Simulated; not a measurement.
# Sr on V(110): change of the work function, part 2 of 5

Wanted: Δφ(θ) for Sr/V(110), starting from the hollow site.

Plane-wave DFT, LDA, built-in PAW (the session's first sound run).

So far, work function, upper face (eV): step 2 (the clean slab) 4.85.

**3. The covered slab, k-mesh 4×4×1, coverage 0.111 ML**

System of this step: SrV36 (Sr/V(110)). The cell holds 37 atoms: 36 V and 1 Sr. Its edges and angles: a = 7.846 Å, b = 7.846 Å, c = 27.330 Å, α = 90.0°, β = 90.0°, γ = 70.5°. Vacuum lies along c.

The clean slab as it ended is repeated in the plane and the adsorbate is set on one face; the cell's size fixes the coverage, and the k-mesh shrinks with it to keep the sampling density about even. Adsorbate and upper layers relax, since the dipole depends on the height.

File input.yaml:

```yaml
crystal:
  lattice:
    - [6.4063874376, -4.53, 0.0]
    - [6.4063874376, 4.53, 0.0]
    - [0.0, 0.0, 27.3303688305]
  atoms:
    - { symbol: V, position: [0.0, 0.0, 0.3293040081] }
    - { symbol: V, position: [0.1666666667, 0.1666666667, 0.4074391585] }
    - { symbol: V, position: [0.0, 0.0, 0.480118914] }
    - { symbol: V, position: [0.1666666667, 0.1666666667, 0.5480093869] }
    - { symbol: V, position: [0.0, 0.3333333333, 0.3293040081] }
    - { symbol: V, position: [0.1666666667, 0.5, 0.4074391585] }
    - { symbol: V, position: [0.0, 0.3333333333, 0.480118914] }
    - { symbol: V, position: [0.1666666667, 0.5, 0.5480093869] }
    - { symbol: V, position: [0.0, 0.6666666667, 0.3293040081] }
    - { symbol: V, position: [0.1666666667, 0.8333333333, 0.4074391585] }
    - { symbol: V, position: [0.0, 0.6666666667, 0.480118914] }
    - { symbol: V, position: [0.1666666667, 0.8333333333, 0.5480093869] }
    - { symbol: V, position: [0.3333333333, 0.0, 0.3293040081] }
    - { symbol: V, position: [0.5, 0.1666666667, 0.4074391585] }
    - { symbol: V, position: [0.3333333333, 0.0, 0.480118914] }
    - { symbol: V, position: [0.5, 0.1666666667, 0.5480093869] }
    - { symbol: V, position: [0.3333333333, 0.3333333333, 0.3293040081] }
    - { symbol: V, position: [0.5, 0.5, 0.4074391585] }
    - { symbol: V, position: [0.3333333333, 0.3333333333, 0.480118914] }
    - { symbol: V, position: [0.5, 0.5, 0.5480093869] }
    - { symbol: V, position: [0.3333333333, 0.6666666667, 0.3293040081] }
    - { symbol: V, position: [0.5, 0.8333333333, 0.4074391585] }
    - { symbol: V, position: [0.3333333333, 0.6666666667, 0.480118914] }
    - { symbol: V, position: [0.5, 0.8333333333, 0.5480093869] }
    - { symbol: V, position: [0.6666666667, 0.0, 0.3293040081] }
    - { symbol: V, position: [0.8333333333, 0.1666666667, 0.4074391585] }
    - { symbol: V, position: [0.6666666667, 0.0, 0.480118914] }
    - { symbol: V, position: [0.8333333333, 0.1666666667, 0.5480093869] }
    - { symbol: V, position: [0.6666666667, 0.3333333333, 0.3293040081] }
    - { symbol: V, position: [0.8333333333, 0.5, 0.4074391585] }
    - { symbol: V, position: [0.6666666667, 0.3333333333, 0.480118914] }
    - { symbol: V, position: [0.8333333333, 0.5, 0.5480093869] }
    - { symbol: V, position: [0.6666666667, 0.6666666667, 0.3293040081] }
    - { symbol: V, position: [0.8333333333, 0.8333333333, 0.4074391585] }
    - { symbol: V, position: [0.6666666667, 0.6666666667, 0.480118914] }
    - { symbol: V, position: [0.8333333333, 0.8333333333, 0.5480093869] }
    - { symbol: Sr, position: [0.28, 0.28, 0.6706959919] }
kpoints:
  mp_grid: { grid: [4, 4, 1] }
hamiltonian:
  xc: lda
scf:
  occupations: { method: fermi_dirac, width: 0.1 }
  convergence: { dr2_threshold: 1.0e-08 }
efield:
  axis: 3
  dipole_correction: true
  ramp_position: 0.97
  ramp_width: 0.06
relax:
  f_tol: 0.02
  max_steps: 60
  constraints:
    - { sites: [0, 1, 4, 5, 8, 9, 12, 13, 16, 17, 20, 21, 24, 25, 28, 29, 32, 33] }
output:
  bader: true
  write_potential: true
  write_density: true
  volumetric_format: npy
```

On the command line:

```sh
dft run input.yaml --threads 4 --pin off --max-ram 12288MiB --backend cpu --events-out ev --progress --plain --runs-dir out
```

Numbers of over 12 decimals in the logs are rounded to 6 here.

Output:

```text
[...]
Crystal: 37 atoms, lattice volume = 1586.306 Å³
Basis set: ecut = 420 eV, 30937 PW (Γ)
Bands: 287, of which v1, the nominal top of the filled ones, is band 239 counted from 1 (238 counted from 0)
Symmetry: 2 space group operations
[...]
k-points: 7 of 16 (time reversal used)
[...]
SCF iter   1: F=—  HF=-106401.610255 eV  |F-HF|=—  |Δ(HF+E_count)|=         —  Δρ=2.26e-2  dr2=1.32e2  ethr=1.77e-3  p=1.045 e·Å  D=1.19e-1 V/Å  ΔV_dip=-3.26 eV  dr2_dipole=5.58e1  V_vac-E_F(+/−)=1.93/5.19 eV  ⟨swp⟩=16.6  Hψ=11947  notcnv=0
[...]
SCF iter  12: F=-106400.313462 eV  HF=-106400.313462 eV  |F-HF|=7.58e-9  |Δ(HF+E_count)|=   2.56e-9  Δρ=5.26e-7  dr2=7.95e-9  ethr=2.09e-12  p=0.809 e·Å  D=9.23e-2 V/Å  ΔV_dip=-2.52 eV  dr2_dipole=1.56e-9  V_vac-E_F(+/−)=2.50/5.02 eV  ⟨swp⟩=9.1  Hψ=15460  notcnv=0
SCF 1 converged in 12 iterations: F = -106400.313462 eV  dr2 = 7.95e-9
[...]
relax step   1: F+E_penalty+E_count = -106400.31346155 eV  Δ(F+E_penalty+E_count) = +0.000e0 eV  max|allowed force component| = 1.499e0 eV/Å  Δτ_max = 0.0000 Å  (12 SCF iters, accepted)
[...]
iter 1 solved again at ethr=6.46e-5 eV; its pass at ethr=3.10e-3 eV (dr2=3.09e-1 eV) is discarded
SCF iter   1: F=—  HF=-106400.646185 eV  |F-HF|=—  |Δ(HF+E_count)|=         —  Δρ=2.53e-3  dr2=5.16e-1  ethr=6.46e-5  p=0.809 e·Å  D=9.23e-2 V/Å  ΔV_dip=-2.52 eV  dr2_dipole=3.76e-2  V_vac-E_F(+/−)=2.50/5.02 eV  ⟨swp⟩=2.9  Hψ=7368  notcnv=0
[...]
eigensolver tolerance schedule calibrated: the retry pair's looser diagonalisation under-reported the residual by θ = 0.40 (0.24/decade); ethr = c·dr2/N_el runs at the constant in force after the calibration composes with the one it found (an armed cap, an earlier calibration), c = 1.8e-2
[...]
SCF iter   2: F=—  HF=-106400.624731 eV  |F-HF|=—  |Δ(HF+E_count)|=   2.15e-2  Δρ=9.94e-4  dr2=4.31e-2  ethr=1.89e-5  p=0.841 e·Å  D=9.59e-2 V/Å  ΔV_dip=-2.62 eV  dr2_dipole=2.31e-3  V_vac-E_F(+/−)=2.40/5.03 eV  ⟨swp⟩=2.4  Hψ=3243  notcnv=0
[...]
SCF iter   9: F=-106400.619386 eV  HF=-106400.619386 eV  |F-HF|=1.43e-9  |Δ(HF+E_count)|=   4.19e-8  Δρ=5.31e-7  dr2=7.95e-9  ethr=1.00e-12  p=0.846 e·Å  D=9.65e-2 V/Å  ΔV_dip=-2.64 eV  dr2_dipole=8.01e-11  V_vac-E_F(+/−)=2.39/5.02 eV  ⟨swp⟩=8.7  Hψ=15992  notcnv=0
SCF 2 converged in 9 iterations: F = -106400.619386 eV  dr2 = 7.95e-9
[...]
relax step   2: F+E_penalty+E_count = -106400.61938612 eV  Δ(F+E_penalty+E_count) = -3.059e-1 eV  max|allowed force component| = 1.405e0 eV/Å  Δτ_max = 0.1977 Å  (9 SCF iters, accepted)
SCF iter   1: F=—  HF=-106400.963189 eV  |F-HF|=—  |Δ(HF+E_count)|=         —  Δρ=4.45e-3  dr2=1.25e0  ethr=1.11e-3  p=0.846 e·Å  D=9.65e-2 V/Å  ΔV_dip=-2.64 eV  dr2_dipole=4.75e-2  V_vac-E_F(+/−)=2.39/5.03 eV  ⟨swp⟩=6.7  Hψ=4810  notcnv=0
[...]
SCF iter  10: F=-106400.896404 eV  HF=-106400.896404 eV  |F-HF|=2.49e-9  |Δ(HF+E_count)|=   1.83e-9  Δρ=4.36e-7  dr2=4.60e-9  ethr=2.09e-12  p=0.862 e·Å  D=9.83e-2 V/Å  ΔV_dip=-2.69 eV  dr2_dipole=5.16e-10  V_vac-E_F(+/−)=2.34/5.03 eV  ⟨swp⟩=11.9  Hψ=15854  notcnv=0
SCF 3 converged in 10 iterations: F = -106400.896404 eV  dr2 = 4.60e-9
relax step   3: F+E_penalty+E_count = -106400.89640422 eV  Δ(F+E_penalty+E_count) = -2.770e-1 eV  max|allowed force component| = 1.030e0 eV/Å  Δτ_max = 0.1958 Å  (10 SCF iters, accepted)
[...]
relax step   4: F+E_penalty+E_count = -106401.05531504 eV  Δ(F+E_penalty+E_count) = -1.589e-1 eV  max|allowed force component| = 4.256e-1 eV/Å  Δτ_max = 0.1949 Å  (10 SCF iters, accepted)
[...]
relax step   5: F+E_penalty+E_count = -106401.08829039 eV  Δ(F+E_penalty+E_count) = -3.298e-2 eV  max|allowed force component| = 1.516e-1 eV/Å  Δτ_max = 0.2000 Å  (10 SCF iters, accepted)
[...]
relax step   6: F+E_penalty+E_count = -106401.10744708 eV  Δ(F+E_penalty+E_count) = -1.916e-2 eV  max|allowed force component| = 9.909e-2 eV/Å  Δτ_max = 0.0416 Å  (9 SCF iters, accepted)
[...]
relax step   7: F+E_penalty+E_count = -106401.11004529 eV  Δ(F+E_penalty+E_count) = -2.598e-3 eV  max|allowed force component| = 2.465e-2 eV/Å  Δτ_max = 0.0266 Å  (8 SCF iters, accepted)
SCF iter   1: F=—  HF=-106401.111683 eV  |F-HF|=—  |Δ(HF+E_count)|=         —  Δρ=4.32e-4  dr2=9.21e-3  ethr=1.57e-5  p=0.798 e·Å  D=9.10e-2 V/Å  ΔV_dip=-2.49 eV  dr2_dipole=5.55e-5  V_vac-E_F(+/−)=2.54/5.03 eV  ⟨swp⟩=2.0  Hψ=3081  notcnv=0
[...]
SCF iter   7: F=-106401.110475 eV  HF=-106401.110475 eV  |F-HF|=6.10e-9  |Δ(HF+E_count)|=   1.41e-7  Δρ=5.88e-7  dr2=6.24e-9  ethr=2.09e-12  p=0.797 e·Å  D=9.09e-2 V/Å  ΔV_dip=-2.48 eV  dr2_dipole=2.18e-11  V_vac-E_F(+/−)=2.55/5.03 eV  ⟨swp⟩=11.3  Hψ=14856  notcnv=0
SCF 8 converged in 7 iterations: F = -106401.110475 eV  dr2 = 6.24e-9
relax step   8: F+E_penalty+E_count = -106401.11047488 eV  Δ(F+E_penalty+E_count) = -4.296e-4 eV  max|allowed force component| = 1.281e-2 eV/Å  Δτ_max = 0.0052 Å  (7 SCF iters, accepted)
NSCF: frozen V_eff on 7 k-points
the band table was solved once a step of the walk had ended and its energy, with any forces and stress, was formed, with the checks that follow a solve (7682 applications of the Hamiltonian). They found nothing against the state; the energy, forces and stress were not computed again (output.eigenvalues in the input reference)
[...]
SCF converged after 7 iterations
Free energy (F): -106401.110475 eV
[...]
Internal energy: -106399.226122 eV  (E = F + TS)
E sigma→0 (E₀):  -106400.168298 eV
Entropy (-TS):   -1.884353 eV (-50.928 meV/atom)
Fermi energy:    2.763313 eV
Dipole field:    D = 0.090900 V/Å  (p = 0.796870 e·Å, saw-weighted, corrected)
Work function:   Φ+ = 2.5464 eV   Φ− = 5.0308 eV
[...]
--- Forces (eV/Å), atoms counted from 1 ---
  atom   1  V      0.00509440    -0.00000000     1.04218523
  atom   2  V     -0.04585912     0.00000000    -1.09105622
  atom   3  V     -0.00214428     0.00000000    -0.00842101
  atom   4  V     -0.00554181    -0.00000000     0.00376599
  atom   5  V     -0.00020918     0.00247110     1.03811261
  atom   6  V      0.02372070    -0.01039829    -1.07268796
  atom   7  V      0.00798677     0.00023062     0.00137054
  atom   8  V      0.00807657    -0.00794993    -0.00220608
  atom   9  V     -0.00224557    -0.00392315     1.01963649
  atom  10  V     -0.01284076    -0.00078386    -1.02983751
  atom  11  V      0.00012497    -0.00136812     0.00570036
  atom  12  V      0.00511285    -0.00108479     0.00485539
  atom  13  V     -0.00020918    -0.00247110     1.03811261
  atom  14  V      0.02372070     0.01039829    -1.07268796
  atom  15  V      0.00798677    -0.00023062     0.00137054
  atom  16  V      0.00807657     0.00794993    -0.00220608
  atom  17  V     -0.00152866     0.00000000     1.04641739
  atom  18  V      0.07518683    -0.00000000    -1.03608761
  atom  19  V     -0.00491337    -0.00000000     0.00592782
  atom  20  V      0.00327342    -0.00000000     0.00203801
  atom  21  V     -0.00372099     0.00570273     1.04364298
  atom  22  V     -0.03308315     0.00017869    -0.98382288
  atom  23  V     -0.00598617    -0.00167739    -0.00849351
  atom  24  V     -0.01280885     0.00304132    -0.00072007
  atom  25  V     -0.00224557     0.00392315     1.01963649
  atom  26  V     -0.01284076     0.00078386    -1.02983751
  atom  27  V      0.00012497     0.00136812     0.00570036
  atom  28  V      0.00511285     0.00108479     0.00485539
  atom  29  V     -0.00372099    -0.00570273     1.04364298
  atom  30  V     -0.03308315    -0.00017869    -0.98382288
  atom  31  V     -0.00598617     0.00167739    -0.00849351
  atom  32  V     -0.01280885    -0.00304132    -0.00072007
  atom  33  V      0.00379423    -0.00000000     1.01174621
  atom  34  V      0.01993527    -0.00000000    -0.99294726
  atom  35  V      0.00284225    -0.00000000     0.00173597
  atom  36  V      0.00818027     0.00000000    -0.00733080
  atom  37  Sr    -0.00655908    -0.00000000    -0.00834773
  max |Σ_I F_I| component: 7.27e-4 eV/Å
--- Band table (eV; the first three rows and the last of 7) ---
  k-point 0: bands = [... 235 lower, 2.7407, 2.7639, 2.7788, 2.8161, 2.8239, 2.8261, 2.8399, 2.8767, ... 44 higher]
  k-point 1: bands = [... 235 lower, 2.5887, 2.7268, 2.7455, 2.7763, 2.7924, 2.7998, 2.8819, 2.9470, ... 44 higher]
  k-point 2: bands = [... 235 lower, 2.5937, 2.6145, 2.6767, 2.7591, 2.7908, 2.8120, 2.8243, 2.8652, ... 44 higher]
  k-point 6: bands = [... 235 lower, 2.5705, 2.6257, 2.6270, 2.6569, 2.6667, 2.7103, 2.7185, 2.7300, ... 44 higher]
--- Relaxed structure (8 steps of the walk, 8 accepted, 0 SCFs on fresh bases) ---
  F+E_penalty+E_count = -106401.11047488 eV   max|allowed force component| = 1.281e-2 eV/Å
  atoms:
    - { symbol: V, position: [0.0, 0.0, 0.329304] }
    - { symbol: V, position: [0.1666666667, 0.1666666667, 0.407439] }
    - { symbol: V, position: [-0.00147315, -0.00147315, 0.480273] }
    - { symbol: V, position: [0.161114, 0.161114, 0.545793] }
    - { symbol: V, position: [-2.7755575615628914e-17, 0.333333, 0.329304] }
    - { symbol: V, position: [0.166667, 0.5, 0.407439] }
    - { symbol: V, position: [-0.00271237, 0.333983, 0.479463] }
    - { symbol: V, position: [0.171618, 0.499571, 0.546565] }
    - { symbol: V, position: [-5.551115123125783e-17, 0.666667, 0.329304] }
    - { symbol: V, position: [0.166667, 0.833333, 0.407439] }
    - { symbol: V, position: [-0.0019244, 0.668254, 0.479628] }
    - { symbol: V, position: [0.167540, 0.830640, 0.550008] }
    - { symbol: V, position: [0.333333, -2.7755575615628914e-17, 0.329304] }
    - { symbol: V, position: [0.5, 0.166667, 0.407439] }
    - { symbol: V, position: [0.333983, -0.00271237, 0.479463] }
    - { symbol: V, position: [0.499571, 0.171618, 0.546565] }
    - { symbol: V, position: [0.333333, 0.333333, 0.329304] }
    - { symbol: V, position: [0.500000, 0.500000, 0.407439] }
    - { symbol: V, position: [0.334467, 0.334467, 0.479274] }
    - { symbol: V, position: [0.501777, 0.501777, 0.549447] }
    - { symbol: V, position: [0.333333, 0.666667, 0.329304] }
    - { symbol: V, position: [0.500000, 0.833333, 0.407439] }
    - { symbol: V, position: [0.334548, 0.667780, 0.480153] }
    - { symbol: V, position: [0.494249, 0.840312, 0.549858] }
    - { symbol: V, position: [0.666667, -5.551115123125783e-17, 0.329304] }
    - { symbol: V, position: [0.833333, 0.166667, 0.407439] }
    - { symbol: V, position: [0.668254, -0.0019244, 0.479628] }
    - { symbol: V, position: [0.830640, 0.167540, 0.550008] }
    - { symbol: V, position: [0.666667, 0.333333, 0.329304] }
    - { symbol: V, position: [0.833333, 0.500000, 0.407439] }
    - { symbol: V, position: [0.667780, 0.334548, 0.480153] }
    - { symbol: V, position: [0.840312, 0.494249, 0.549858] }
    - { symbol: V, position: [0.666667, 0.666667, 0.329304] }
    - { symbol: V, position: [0.833333, 0.833333, 0.407439] }
    - { symbol: V, position: [0.667015, 0.667015, 0.480422] }
    - { symbol: V, position: [0.832085, 0.832085, 0.548866] }
    - { symbol: Sr, position: [0.280821, 0.280821, 0.642909] }
--- Bader charges: 37 sites ---
  site symbol  charge [e]  shift [e]
     0      V     -0.0762     0.0001
     1      V      0.0797     0.0001
     2      V      0.0767     0.0001
     3      V     -0.3051     0.0004
     4      V     -0.0738     0.0001
     5      V      0.0798     0.0001
     6      V      0.0510     0.0001
     7      V     -0.2863     0.0004
     8      V     -0.0746     0.0001
     9      V      0.0774     0.0000
    10      V      0.0613     0.0000
    11      V     -0.1056     0.0007
    12      V     -0.0738     0.0001
    13      V      0.0799     0.0001
    14      V      0.0510     0.0001
    15      V     -0.2864     0.0004
    16      V     -0.0734     0.0001
    17      V      0.0788     0.0000
    18      V      0.0436     0.0002
    19      V     -0.1470     0.0000
    20      V     -0.0755     0.0001
    21      V      0.0785     0.0001
    22      V      0.0712     0.0000
    23      V     -0.1169     0.0003
    24      V     -0.0746     0.0001
    25      V      0.0774     0.0000
    26      V      0.0613     0.0000
    27      V     -0.1056     0.0007
    28      V     -0.0755     0.0001
    29      V      0.0785     0.0001
    30      V      0.0711     0.0000
    31      V     -0.1170     0.0003
    32      V     -0.0765     0.0001
    33      V      0.0801     0.0001
    34      V      0.0746     0.0001
    35      V     -0.1049     0.0003
    36     Sr      0.9767     0.0000
  estimated error of the sums over rays = 8.1e-4 e
```

The job ended after 21 min (4 threads of Arm Neoverse V2, shared host; peak memory 8.2 GiB; 85 min of CPU time).

Relaxation path:

```csv
step,energy less that of the first step (eV),largest force component (eV/Å)
1,0.0000,1.4989
2,-0.3059,1.4049
3,-0.5829,1.0300
4,-0.7419,0.4256
5,-0.7748,0.1516
6,-0.7940,0.0991
7,-0.7966,0.0246
8,-0.7970,0.0128
```

The run keeps the 2 symmetry operations that it works with, so distortions that break them were not tested.

The atoms that moved most (Å):

```csv
atom,dx,dy,dz,length
Sr37,0.011,0.000,-0.759,0.760
V4,-0.071,0.000,-0.061,0.093
V24,0.008,0.058,0.051,0.077
V32,0.008,-0.058,0.051,0.077
V28,-0.012,0.016,0.055,0.058
V12,-0.012,-0.016,0.055,0.058
V16,0.029,0.024,-0.039,0.055
V8,0.029,-0.024,-0.039,0.055
```

Final coordinates:

```xyz
37
Lattice="6.4064 -4.5300 0.0000 6.4064 4.5300 0.0000 0.0000 0.0000 27.3304" Properties=species:S:1:pos:R:3
V     0.0000    0.0000    9.0000
V     2.1355    0.0000   11.1355
V    -0.0189    0.0000   13.1260
V     2.0643    0.0000   14.9167
V     2.1355    1.5100    9.0000
V     4.2709    1.5100   11.1355
V     2.1222    1.5252   13.1039
V     4.2999    1.4856   14.9378
V     4.2709    3.0200    9.0000
V     6.4064    3.0200   11.1355
V     4.2688    3.0359   13.1084
V     6.3947    3.0038   15.0319
V     2.1355   -1.5100    9.0000
V     4.2709   -1.5100   11.1355
V     2.1222   -1.5252   13.1039
V     4.2999   -1.4856   14.9378
V     4.2709    0.0000    9.0000
V     6.4064    0.0000   11.1355
V     4.2855    0.0000   13.0987
V     6.4292    0.0000   15.0166
V     6.4064    1.5100    9.0000
V     8.5418    1.5100   11.1355
V     6.4213    1.5095   13.1228
V     8.5497    1.5677   15.0278
V     4.2709   -3.0200    9.0000
V     6.4064   -3.0200   11.1355
V     4.2688   -3.0359   13.1084
V     6.3947   -3.0038   15.0319
V     6.4064   -1.5100    9.0000
V     8.5418   -1.5100   11.1355
V     6.4213   -1.5095   13.1228
V     8.5497   -1.5677   15.0278
V     8.5418    0.0000    9.0000
V    10.6773    0.0000   11.1355
V     8.5463    0.0000   13.1301
V    10.6613    0.0000   15.0007
Sr    3.5981    0.0000   17.5709
```

Numbers from this step:

```yaml
energy_at_zero_smearing: -106400.1683 eV
work_function_upper_face: 2.546 eV
work_function_lower_face: 5.031 eV
dipole_along_the_normal: 0.7969 e·Å
step_between_the_vacuum_levels: -2.484 eV
```

Running mean over 2.135 Å of the planar mean; the ramp of the sawtooth is left out. Table of electron's electrostatic potential energy less the Fermi level by z:

z (Å), electron's electrostatic potential energy less the Fermi level (eV) and a bar from the least value:
```
        4       5.03 ##############################
        5       5.02 ##############################
        6       4.90 ##############################
        7       3.76 ###########################
        8      -2.78 ##############
        9      -7.67 ####
       10      -7.55 ####
       11      -7.63 ####
       12      -8.67 ##
       13      -8.12 ###
       14      -9.43 
       15      -8.03 ###
       16      -3.28 #############
       17       0.70 #####################
       18       0.72 #####################
       19       1.97 ########################
       20       2.47 #########################
       21       2.53 #########################
       22       2.54 #########################
       23       2.55 #########################
       24       2.55 #########################
```

The relaxation took 8 steps and lowered the energy by 0.80 eV; the largest force on the free atoms ends at 0.013 eV/Å.

The covered face has 2.55 eV, -2.31 eV against the clean one; the bare back face has moved by +0.01 eV, a measure of how thin the slab is.

(Continued in part 3 of 5.)

[Logs are printed without paths, hosts, clocks, repeated set-up lines and the standing remarks that a program may print on its own settings, such as how far it seeks lower states.]

[Hosts, paths, dates, database ids (printed as entryN), source tags and the programs' standing remarks are cut or masked in the printed files.]

[Maps of the electrostatic potential energy from the program leave out the sawtooth potential of an applied field or a dipole correction, so their vacuum need not be flat; planar profiles and work functions include it.]
